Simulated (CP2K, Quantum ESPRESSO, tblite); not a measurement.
# How far do other methods lie from plane waves? Janus WSSe, 2 layers (53 atoms)

Aim: forces and gap of Janus WSSe, 2 layers (53 atoms) at one geometry, from other programs and methods, against plane-wave PBE.

Results are calculated, not measured.

### Step 1. The cell

The cell holds 53 atoms (18 W, 17 S and 18 Se), with edges of 9.47, 9.47 and 23.65 Å. Recipe: 2 layers of Janus WSSe (a = 3.22 Å), 3 x 3 cells, biaxial strain -2 %, every second layer slid by 0.000 of a1 + 2 a2; facing planes 3.19 Å apart; 14 Å of vacuum; 1 S removed at random; displaced by a Gaussian of 0.02 Å. Then every atom was moved at random, 0.05 Å r.m.s. a Cartesian component.

### Step 2. The reference input

Quantum ESPRESSO 7.5: Kohn-Sham DFT, PBE, SSSP efficiency 1.3.0 pseudopotentials, plane waves. Its input, pw.in:

```
&control
  calculation = 'scf'
  pseudo_dir = './pseudo'
  outdir = './tmp'
  disk_io = 'none'
  tprnfor = .true.
/
&system
  ibrav = 0
  nat = 53
  ntyp = 3
  ecutwfc = 45
  ecutrho = 360
  nosym = .true.
  occupations = 'smearing'
  smearing = 'fd'
  degauss = 0.003675
/
&electrons
  conv_thr = 2.7e-07
  electron_maxstep = 100
  mixing_beta = 0.2
  mixing_mode = 'local-TF'
  diagonalization = 'david'
/
ATOMIC_SPECIES
W 183.840 W.upf
S 32.060 S.upf
Se 78.971 Se.upf
CELL_PARAMETERS angstrom
9.46680 0.00000 0.00000
-4.73340 8.19849 0.00000
0.00000 0.00000 23.65000
ATOMIC_POSITIONS crystal
W 0.10729 0.22538 0.37043
S 0.21497 0.11051 0.43193
Se 0.21372 0.10120 0.29276
W 0.10481 0.55475 0.36724
[... 47 atom lines left out ...]
S 0.88894 0.78010 0.70819
Se 0.89573 0.78094 0.56858
K_POINTS gamma
```

```console
$ OMP_NUM_THREADS=1 mpirun -np 4 pw.x -in pw.in > output.txt
```

It took 12 min on 4 MPI ranks of Arm Neoverse N1, shared host; peak memory 5.9 GiB.

It converged with an r.m.s. force component of 1.4 eV/Å.

Its highest filled and lowest empty levels lie 0.98 eV apart on its k-points.

### Step 3. What was run beside it

- CP2K 2026.2: Gaussian basis with GTH pseudopotentials and a plane-wave density; labels give functional, basis (MOLOPT sets; SR short-range, UZH the newer set with its own potentials), grid cutoff/relative cutoff and solver (OT: orbital transformation; TRS4, TC2, SIGN: linear-scaling purification with its sparsity filter), or its built-in tight binding.
- tblite 0.8.0: extended tight binding, driven from Python.

All use the same cell and atoms, and the electronic-structure runs the same k-mesh.

### Step 4. All runs compared

Differences are against the reference: forces as r.m.s. over components, share as that over the reference's r.m.s. force, slope as the fitted ratio of a run's forces to the reference's.

| run | Δ force, r.m.s. (meV/Å) | share (%) | slope | Δ gap (eV) | cores | CPU time | memory (GiB) |
| --- | --- | --- | --- | --- | --- | --- | --- |
| reference | - | - | - | - | 4 | 46 min | 5.9 |
| CP2K LDA, DZVP-MOLOPT-SR, 600/60 Ry, diagonalisation | 426 | 29.7 | 0.809 | 0.0339 | 2 | - | - |
| CP2K PBE+D3(BJ), DZVP-MOLOPT-SR, 600/60 Ry, diagonalisation | 95.0 | 6.63 | 0.983 | -0.0371 | 2 | - | - |
| CP2K PBE, DZVP-MOLOPT-SR, 210/60 Ry, diagonalisation (coarse) | 70.0 | 4.89 | 0.991 | -0.0371 | 1 | - | - |
| CP2K PBE, DZVP-MOLOPT-SR, 600/60 Ry, diagonalisation | 71.6 | 5.00 | 0.991 | -0.0371 | 2 | - | - |
| CP2K PBE, DZVP-UZH, 600/60 Ry, diagonalisation | 42.3 | 2.96 | 1.000 | -0.0509 | 2 | - | - |
| CP2K PBE, TZV2P-UZH, 600/60 Ry, diagonalisation | 79.1 | 5.52 | 0.968 | -0.0122 | 2 | - | - |
| CP2K revPBE, PBE potentials, DZVP-MOLOPT-SR, 600/60 Ry, diagonalisation | 62.7 | 4.37 | 0.997 | -0.0388 | 2 | - | - |
| tblite GFN1-xTB | 519 | 36.3 | 1.150 | - | 1 | - | - |

Rows marked coarse were listed beforehand as settings not expected to be converged; some can still land near the reference.

Runs without a result: CP2K GFN1-xTB, diagonalisation (not converged); CP2K PBE, DZVP-MOLOPT-SR, 420/60 Ry, diagonalisation (cut off at its time limit); CP2K PBE, SZV-MOLOPT-SR, 600/60 Ry, diagonalisation (cut off at its time limit).

CPU time is summed over cores on shared hosts, so it is rough.

### Step 5. Findings

Forces lie from 3.0 % (CP2K PBE, DZVP-UZH, 600/60 Ry, diagonalisation) to 36 % (tblite GFN1-xTB) of the reference's r.m.s. force of 1.4 eV/Å away from it. The PBE runs in local orbitals, coarse settings apart, differ by 3.0 % (CP2K PBE, DZVP-UZH, 600/60 Ry, diagonalisation) to 5.5 % (CP2K PBE, TZV2P-UZH, 600/60 Ry, diagonalisation); basis, grid and potentials can all enter. Tight binding differs by 36 % (tblite GFN1-xTB); it is another model, with fitted parameters of its own, and the xTB methods hold dispersion. Rows with another functional or a dispersion term differ by 4.4 % (CP2K revPBE, PBE potentials, DZVP-MOLOPT-SR, 600/60 Ry, diagonalisation) to 30 % (CP2K LDA, DZVP-MOLOPT-SR, 600/60 Ry, diagonalisation), which mixes the change of model with differences of basis and potentials, some of them made for another functional.

Runs with settings chosen to be coarse differ by 4.9 % (CP2K PBE, DZVP-MOLOPT-SR, 210/60 Ry, diagonalisation), their programs' other errors included. From CP2K PBE, DZVP-MOLOPT-SR, 210/60 Ry, diagonalisation to the finer CP2K PBE, DZVP-MOLOPT-SR, 600/60 Ry, diagonalisation the share goes from 4.89 to 5.00 %, so the grid isn't what parts these runs from the reference. CP2K PBE, TZV2P-UZH, 600/60 Ry, diagonalisation lies farther from the reference (5.5 %) than the smaller basis of CP2K PBE, DZVP-UZH, 600/60 Ry, diagonalisation (3.0 %). Gaps at PBE, coarse settings apart, lie -0.05 to -0.01 eV from the reference's, on k-points that hold the band edges only if these fold onto them.

**Limits.** Periodic xTB results under one method name differ between programs and library versions. The electronic-structure runs sample only Γ, in a cell whose shortest periodic width is 8 Å. Spin–orbit coupling is left out, which matters for the levels of the heavy elements. The slab repeats along its normal with no dipole correction. The reference has no spin polarisation, so local moments can't form. The reference's PBE has no dispersion term. Where levels are smeared, the DFT runs use Fermi–Dirac occupations at 580 K (0.05 eV), and energies are free energies. The atoms were displaced at random, and shares hang on the size of the forces that this gives. The reference's cutoffs and mesh weren't converged further here.

[Logs are printed without paths, hosts, clocks, repeated set-up lines and the standing remarks that a program may print on its own settings, such as how far it seeks lower states.]

[Hosts, paths, dates, database ids (printed as entryN), source tags and the programs' standing remarks are cut or masked in the printed files.]

[Cells were taken only where this reference lay near another plane-wave run.]
